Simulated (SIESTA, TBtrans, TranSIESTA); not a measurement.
# Green-function transport: 5 atomic layers of CdS(001), S-terminated, between Ag(100) leads, part 2 of 2

A study of how the conductance of 5 atomic layers of CdS(001), S-terminated, between Ag(100) leads changes with the level of theory. The current runs along the third cell vector; the first and last atoms are layers of the leads.

SIESTA 5.4.2, TranSIESTA 5.4.2 and TBtrans 5.4.2; PBE, numerical atomic orbitals (DZP), PseudoDojo norm-conserving files converted to PSML; other levels are named step by step (the session's first sound run).

So far, conductance (G₀): step 4 (transmission at zero bias, case PBE, DZP) 0.0529; step 6 (case basis TZP) 0.0571; step 8 (case energy shift 0.02 Ry) 0.0513.

### Step 10. T(E) at 0 V, case basis SZP

This step: PBE, numerical atomic orbitals (SZP), PseudoDojo norm-conserving files converted to PSML; open system by non-equilibrium Green functions (TBtrans 5.4.2).

Contents of TBT.fdf:

```
TS.Voltage 0 eV
%block TBT.k
  12 0 0 0.0
  0 12 0 0.0
  0 0 1 0.0
%endblock TBT.k
%block TBT.Contour.line
  from -1.02 eV to 1.02 eV
  delta 0.04 eV
  method mid-rule
%endblock TBT.Contour.line
TBT.T.Bulk true
TBT.DOS.Gf true
TBT.T.Eig 0
TBT.Elecs.Eta 0.0001 eV
%include DEV.fdf
```

Started as:

```console
OMP_NUM_THREADS=1 mpirun -n 4 tbtrans TBT.fdf > szp.tbt0.out
```

The job ended after 2.1 min (4 MPI ranks of Arm Neoverse V1, shared host; peak memory 0.2 GiB).

One spin. The transmission by energy, zero at the Fermi level:

| energy (eV) | transmission |
| --- | --- |
| -1.000 | 0.0570 |
| -0.960 | 0.0541 |
| -0.880 | 0.0500 |
| -0.840 | 0.0482 |
| -0.800 | 0.0466 |
| -0.720 | 0.0445 |
| -0.680 | 0.0434 |
| -0.640 | 0.0425 |
| -0.560 | 0.0411 |
| -0.520 | 0.0406 |
| -0.440 | 0.0398 |
| -0.400 | 0.0396 |
| -0.360 | 0.0395 |
| -0.280 | 0.0398 |
| -0.240 | 0.0399 |
| -0.200 | 0.0391 |
| -0.120 | 0.0396 |
| -0.080 | 0.0401 |
| -0.040 | 0.0406 |
| 0.000 | 0.0412 |
| 0.040 | 0.0419 |
| 0.080 | 0.0427 |
| 0.120 | 0.0437 |
| 0.200 | 0.0462 |
| 0.240 | 0.0489 |
| 0.280 | 0.0529 |
| 0.360 | 0.0656 |
| 0.400 | 0.0784 |
| 0.440 | 0.0621 |
| 0.520 | 0.0693 |
| 0.560 | 0.0733 |
| 0.640 | 0.0822 |
| 0.680 | 0.0872 |
| 0.720 | 0.0926 |
| 0.800 | 0.105 |
| 0.840 | 0.112 |
| 0.880 | 0.120 |
| 0.960 | 0.137 |
| 1.000 | 0.147 |

The conductance is 0.0413 G0, 22 % under that of the case PBE, DZP. The thermopower is negative, since T(E) rises through the Fermi level. By hand: Mott's formula S = −(π²k²T/3e) d ln T/dE has the factor 7.33 µV/K × eV at 300 K; T(−0.05 eV) = 0.04044 and T(+0.05 eV) = 0.04211 give a slope of 0.406 per eV and S ≈ -2.97 µV/K, against -3.00 from the full integral. Per area that is a resistance of 0.0539 Ω µm².

### Step 11. The junction at zero bias, case two zetas on s and p semicore shells

This step: PBE, numerical atomic orbitals (DZP), PseudoDojo norm-conserving files converted to PSML; open system by non-equilibrium Green functions (TranSIESTA 5.4.2).

Changed here: two zetas on s and p semicore shells. A second zeta on the semicore shells lowers the energy and can shift d bands. The electrode was run again at this level first.

Contents of DEV.fdf:

```
SystemLabel DEV
NumberOfAtoms 31
NumberOfSpecies 3
%block ChemicalSpeciesLabel
  1 47 Ag
  2 16 S
  3 48 Cd
%endblock ChemicalSpeciesLabel
LatticeConstant 1.0 Ang
%block LatticeVectors
  4.150000 0.000000 0.000000
  0.000000 4.150000 0.000000
  0.000000 0.000000 33.970360
%endblock LatticeVectors
AtomicCoordinatesFormat Ang
%block AtomicCoordinatesAndAtomicSpecies
  0.000000 0.000000 1.037500 1
  2.075000 2.075000 1.037500 1
  2.075000 0.000000 3.112500 1
  0.000000 2.075000 3.112500 1
  0.000000 0.000000 5.187500 1
  2.075000 2.075000 5.187500 1
  2.075000 0.000000 7.262500 1
  0.000000 2.075000 7.262500 1
  0.000000 0.000000 9.337500 1
  2.075000 2.075000 9.337500 1
  2.075000 0.000000 11.412500 1
  0.000000 2.075000 11.412500 1
  0.000000 0.000000 12.945724 2
  2.075000 0.000000 14.446702 3
  2.075000 2.075000 15.947680 2
  0.000000 2.075000 17.448658 3
  0.000000 0.000000 18.949636 2
  2.075000 0.000000 20.482860 1
  0.000000 2.075000 20.482860 1
  0.000000 0.000000 22.557860 1
  2.075000 2.075000 22.557860 1
  2.075000 0.000000 24.632860 1
  0.000000 2.075000 24.632860 1
  0.000000 0.000000 26.707860 1
  2.075000 2.075000 26.707860 1
  2.075000 0.000000 28.782860 1
  0.000000 2.075000 28.782860 1
  0.000000 0.000000 30.857860 1
  2.075000 2.075000 30.857860 1
  2.075000 0.000000 32.932860 1
  0.000000 2.075000 32.932860 1
%endblock AtomicCoordinatesAndAtomicSpecies
XC.Functional GGA
XC.Authors PBE
PAO.BasisSize DZP
PAO.EnergyShift 0.01 Ry
PAO.SplitNorm 0.15
Mesh.Cutoff 300 Ry
ElectronicTemperature 300 K
Spin non-polarized
MaxSCFIterations 200
SCF.MustConverge true
SCF.DM.Tolerance 0.002
SCF.H.Tolerance 0.03 eV
TS.SCF.DM.Tolerance 0.0001
TS.SCF.H.Tolerance 2.205e-04 Ry
SCF.Mixer.Method Pulay
SCF.Mixer.Weight 0.05
SCF.Mixer.History 10
WriteMullikenPop 1
%block PAO.Basis
Ag 4
  n=4 0 2
    0.0 0.0
  n=5 0 2 P 1
    0.0 0.0
  n=4 1 2
    0.0 0.0
  n=4 2 2
    0.0 0.0
Cd 4
  n=4 0 2
    0.0 0.0
  n=5 0 2 P 1
    0.0 0.0
  n=4 1 2
    0.0 0.0
  n=4 2 2
    0.0 0.0
%endblock PAO.Basis
%block kgrid.MonkhorstPack
  6 0 0 0.0
  0 6 0 0.0
  0 0 2 0.0
%endblock kgrid.MonkhorstPack
%block TS.Elecs
  Left
  Right
%endblock TS.Elecs
%block TS.Elec.Left
  HS ELEC.TSHS
  DM-init bulk
  chemical-potential Left
  semi-inf-direction -A3
  electrode-position 1
  bulk true
  Eta 0.0001 eV
  Out-of-core true
  tbt.Out-of-core false
%endblock TS.Elec.Left
%block TS.Elec.Right
  HS ELEC.TSHS
  DM-init bulk
  chemical-potential Right
  semi-inf-direction +A3
  electrode-position end -1
  bulk true
  Eta 0.0001 eV
  Out-of-core true
  tbt.Out-of-core false
%endblock TS.Elec.Right
%block TS.ChemPots
  Left
  Right
%endblock TS.ChemPots
%block TS.ChemPot.Left
  mu V/2
  contour.eq
    begin
      C-Left
      T-Left
    end
%endblock TS.ChemPot.Left
%block TS.Contour.C-Left
  part circle
  from -130.0 eV + V/2 to -10 kT + V/2
  points 40
  method g-legendre
%endblock TS.Contour.C-Left
%block TS.Contour.T-Left
  part tail
  from prev to inf
  points 10
  method g-fermi
%endblock TS.Contour.T-Left
%block TS.ChemPot.Right
  mu -V/2
  contour.eq
    begin
      C-Right
      T-Right
    end
%endblock TS.ChemPot.Right
%block TS.Contour.C-Right
  part circle
  from -130.0 eV - V/2 to -10 kT - V/2
  points 40
  method g-legendre
%endblock TS.Contour.C-Right
%block TS.Contour.T-Right
  part tail
  from prev to inf
  points 10
  method g-fermi
%endblock TS.Contour.T-Right
TS.Elecs.Neglect.Principal true
TS.Contours.Eq.Pole 2.5 eV
%block TS.Contours.nEq
  neq
%endblock TS.Contours.nEq
%block TS.Contour.nEq.neq
  part line
  from -|V|/2 - 5 kT to |V|/2 + 5 kT
  delta 0.02 eV
  method mid-rule
%endblock TS.Contour.nEq.neq
Diag.ParallelOverK true
SaveElectrostaticPotential true
DM.UseSaveDM true
SolutionMethod transiesta
TS.Voltage 0 eV
TS.SCF.dQ.Converge false
TS.Contours.nEq.Eta 0.005 eV
```

Started as:

```console
OMP_NUM_THREADS=1 mpirun -n 4 siesta DEV.fdf > semicore.scf0.out
```

Elapsed: 11 min, on 4 MPI ranks; peak memory 1.4 GiB.

The open region is not held to a fixed charge; it ends 0.0038 electron over neutrality, which is small.

### Step 12. Transmission at zero bias, case two zetas on s and p semicore shells

This step: PBE, numerical atomic orbitals (DZP), PseudoDojo norm-conserving files converted to PSML; open system by non-equilibrium Green functions (TBtrans 5.4.2).

TBT.fdf is that of step 10.

Started as:

```console
OMP_NUM_THREADS=1 mpirun -n 4 tbtrans TBT.fdf > semicore.tbt0.out
```

Elapsed: 11 min, on 4 MPI ranks; peak memory 0.24 GiB.

One spin. The transmission by energy, zero at the Fermi level:

energy (eV), transmission and a bar from the least value:
```
   -1.000      0.070 ####
   -0.960      0.066 ###
   -0.880      0.060 ##
   -0.840      0.058 ##
   -0.800      0.057 #
   -0.720      0.054 #
   -0.680      0.053 #
   -0.640      0.052 #
   -0.560      0.050 
   -0.520      0.049 
   -0.440      0.049 
   -0.400      0.049 
   -0.360      0.049 
   -0.280      0.049 
   -0.240      0.049 
   -0.200      0.049 
   -0.120      0.051 
   -0.080      0.052 #
   -0.040      0.053 #
    0.000      0.054 #
    0.040      0.055 #
    0.080      0.057 ##
    0.120      0.059 ##
    0.200      0.065 ###
    0.240      0.068 ####
    0.280      0.072 ####
    0.360      0.096 #########
    0.400      0.093 ########
    0.440      0.090 ########
    0.520      0.101 ##########
    0.560      0.107 ###########
    0.640      0.121 #############
    0.680      0.129 ###############
    0.720      0.137 ################
    0.800      0.156 ####################
    0.840      0.166 ######################
    0.880      0.177 ########################
    0.960      0.199 ############################
    1.000      0.211 ##############################
```

The conductance is 0.0540 G0, 1.9 % over that of the case PBE, DZP. The thermopower is negative, since T(E) rises through the Fermi level. Per area that is a resistance of 0.0412 Ω µm².

### Step 13. Levels compared

This step: transmission of one junction over levels of basis, functional and code, with cost (SIESTA post-processed).

The levels are set side by side. They share one geometry, unless a row names other leads, so they differ by the settings that each row names.

Times from shared hosts. Ladder, by row:

| level | program | T at E_F, sum over listed spins | conductance (G0) | r.m.s. of T(E) from the first row | core-minutes, all zero-bias steps |
| --- | --- | --- | --- | --- | --- |
| PBE, DZP | TBtrans | 0.05281 | 0.05295 | 0 | 54.06 |
| basis TZP | TBtrans | 0.05691 | 0.05707 | 0.009688 | 114.1 |
| energy shift 0.02 Ry | TBtrans | 0.05114 | 0.0513 | 0.006705 | 51.42 |
| basis SZP | TBtrans | 0.04118 | 0.04127 | 0.0261 | 18.54 |
| two zetas on s and p semicore shells | TBtrans | 0.05382 | 0.05396 | 0.002957 | 88.91 |

1e-10 stands for smaller values and for energies where a level's lead has no channel. The transmission by energy, zero at the Fermi level:

| energy (eV) | PBE, DZP | basis TZP | energy shift 0.02 Ry | basis SZP | two zetas on s and p semicore shells |
| --- | --- | --- | --- | --- | --- |
| -1.000 | 0.0664 | 0.0680 | 0.0635 | 0.0570 | 0.0696 |
| -0.920 | 0.0606 | 0.0622 | 0.0574 | 0.0521 | 0.0629 |
| -0.840 | 0.0562 | 0.0578 | 0.0528 | 0.0482 | 0.0580 |
| -0.760 | 0.0534 | 0.0551 | 0.0501 | 0.0456 | 0.0551 |
| -0.680 | 0.0511 | 0.0529 | 0.0478 | 0.0434 | 0.0525 |
| -0.600 | 0.0494 | 0.0513 | 0.0462 | 0.0417 | 0.0506 |
| -0.520 | 0.0483 | 0.0503 | 0.0451 | 0.0406 | 0.0494 |
| -0.440 | 0.0478 | 0.0499 | 0.0446 | 0.0398 | 0.0488 |
| -0.360 | 0.0477 | 0.0501 | 0.0445 | 0.0395 | 0.0486 |
| -0.280 | 0.0477 | 0.0503 | 0.0451 | 0.0398 | 0.0486 |
| -0.200 | 0.0485 | 0.0515 | 0.0461 | 0.0391 | 0.0494 |
| -0.120 | 0.0498 | 0.0532 | 0.0477 | 0.0396 | 0.0508 |
| -0.040 | 0.0517 | 0.0555 | 0.0498 | 0.0406 | 0.0526 |
| 0.000 | 0.0528 | 0.0569 | 0.0511 | 0.0412 | 0.0538 |
| 0.040 | 0.0541 | 0.0585 | 0.0527 | 0.0419 | 0.0552 |
| 0.120 | 0.0574 | 0.0625 | 0.0564 | 0.0437 | 0.0585 |
| 0.200 | 0.0632 | 0.0694 | 0.0633 | 0.0462 | 0.0648 |
| 0.280 | 0.0709 | 0.0791 | 0.0713 | 0.0529 | 0.0716 |
| 0.360 | 0.0923 | 0.0981 | 0.0910 | 0.0656 | 0.0964 |
| 0.400 | 0.108 | 0.119 | 0.0855 | 0.0784 | 0.0927 |
| 0.440 | 0.0877 | 0.0981 | 0.0912 | 0.0621 | 0.0897 |
| 0.520 | 0.0989 | 0.111 | 0.104 | 0.0693 | 0.101 |
| 0.600 | 0.112 | 0.126 | 0.118 | 0.0776 | 0.114 |
| 0.680 | 0.126 | 0.142 | 0.135 | 0.0872 | 0.129 |
| 0.760 | 0.143 | 0.161 | 0.154 | 0.0985 | 0.146 |
| 0.840 | 0.163 | 0.183 | 0.176 | 0.112 | 0.166 |
| 0.920 | 0.185 | 0.205 | 0.199 | 0.128 | 0.188 |
| 1.000 | 0.207 | 0.228 | 0.222 | 0.147 | 0.211 |

### Step 14. The electrode run with other settings

This step: PBE, numerical atomic orbitals (6-31G), PseudoDojo norm-conserving files converted to PSML; periodic bulk run (SIESTA 5.4.2).

System of this step: principal layer of the lead. The cell holds 8 atoms: 8 Ag. Cell: a = 4.150 Å, b = 4.150 Å, c = 8.300 Å, α = 90.0°, β = 90.0°, γ = 90.0°. The structure's axis is c.

Contents of ELEC.fdf:

```
SystemLabel ELEC
NumberOfAtoms 8
NumberOfSpecies 3
%block ChemicalSpeciesLabel
  1 47 Ag
  2 16 S
  3 48 Cd
%endblock ChemicalSpeciesLabel
LatticeConstant 1.0 Ang
%block LatticeVectors
  4.150000 0.000000 0.000000
  0.000000 4.150000 0.000000
  0.000000 0.000000 8.300000
%endblock LatticeVectors
AtomicCoordinatesFormat Ang
%block AtomicCoordinatesAndAtomicSpecies
  0.000000 0.000000 1.037500 1
  2.075000 2.075000 1.037500 1
  2.075000 0.000000 3.112500 1
  0.000000 2.075000 3.112500 1
  0.000000 0.000000 5.187500 1
  2.075000 2.075000 5.187500 1
  2.075000 0.000000 7.262500 1
  0.000000 2.075000 7.262500 1
%endblock AtomicCoordinatesAndAtomicSpecies
XC.Functional GGA
XC.Authors PBE
PAO.BasisSize 6-31G
PAO.EnergyShift 0.01 Ry
PAO.SplitNorm 0.15
Mesh.Cutoff 300 Ry
ElectronicTemperature 300 K
Spin non-polarized
MaxSCFIterations 100
SCF.MustConverge true
SCF.DM.Tolerance 0.0001
SCF.H.Tolerance 0.001 eV
SCF.Mixer.Method Pulay
SCF.Mixer.Weight 0.05
SCF.Mixer.History 10
WriteMullikenPop 1
%block kgrid.MonkhorstPack
  6 0 0 0.0
  0 6 0 0.0
  0 0 12 0.0
%endblock kgrid.MonkhorstPack
Diag.ParallelOverK true
TS.HS.Save true
TS.DE.Save true
```

Started as:

```console
OMP_NUM_THREADS=1 mpirun -n 4 siesta ELEC.fdf > dzp.v0.lead.out
```

Run time: 0.53 s. Hardware: 4 MPI ranks; peak memory 0.21 GiB.

The input was rejected at the start.

The fault put into the input: an unknown basis size (basis = "6-31G").

The program knows SZ, DZ, TZ and their polarised forms alone.

### Step 15. Results

```
conductance, PBE, DZP                             : 0.0529 G₀
conductance, basis TZP                            : 0.0571 G₀
conductance, energy shift 0.02 Ry                 : 0.0513 G₀
conductance, basis SZP                            : 0.0413 G₀
conductance, two zetas on s and p semicore shells : 0.0540 G₀
```

**Reading.** The conductance is 0.0529 G0 by PBE, DZP and spans 0.0413 (basis SZP) to 0.0571 G0 (basis TZP) over the 5 levels of the ladder counted here; side tests aren't counted. So the choice matters moderately. In the case PBE, DZP the junction passes 2.9 % of what the lead's channels allow. Among rungs that give a conductance the cost spans 19 to 114 core-minutes on shared hosts, where costs within about 30 % count as alike and the number of cycles enters too; among the ladder's rungs the cheapest within 10 % of the conductance by PBE, DZP is energy shift 0.02 Ry or PBE, DZP, a match at the Fermi level that need not hold over the whole curve. The geometry stands as built, unrelaxed; at zero bias the first case bears forces up to 0.83 eV/Å on atoms away from the electrode layers. The transverse mesh and the energy step were not refined, so the conductance is not shown to be converged. TranSIESTA warns that the electrodes have fewer than the 20 k-points along the current that it recommends. The barrier is strained to the lead's lattice, with one termination and registry; semilocal functionals give it too small a gap. Of the session's 17 records, 4 are not shown: repeated electrode runs and relaxations, cycles of the same form as earlier ones, some side tests of settings, or summaries that rest on unsound runs.

[Logs are printed without paths, hosts, clocks, repeated set-up lines and the standing remarks that a program may print on its own settings, such as how far it seeks lower states.]

[Hosts, paths, dates, database ids (printed as entryN), source tags and the programs' standing remarks are cut or masked in the printed files.]
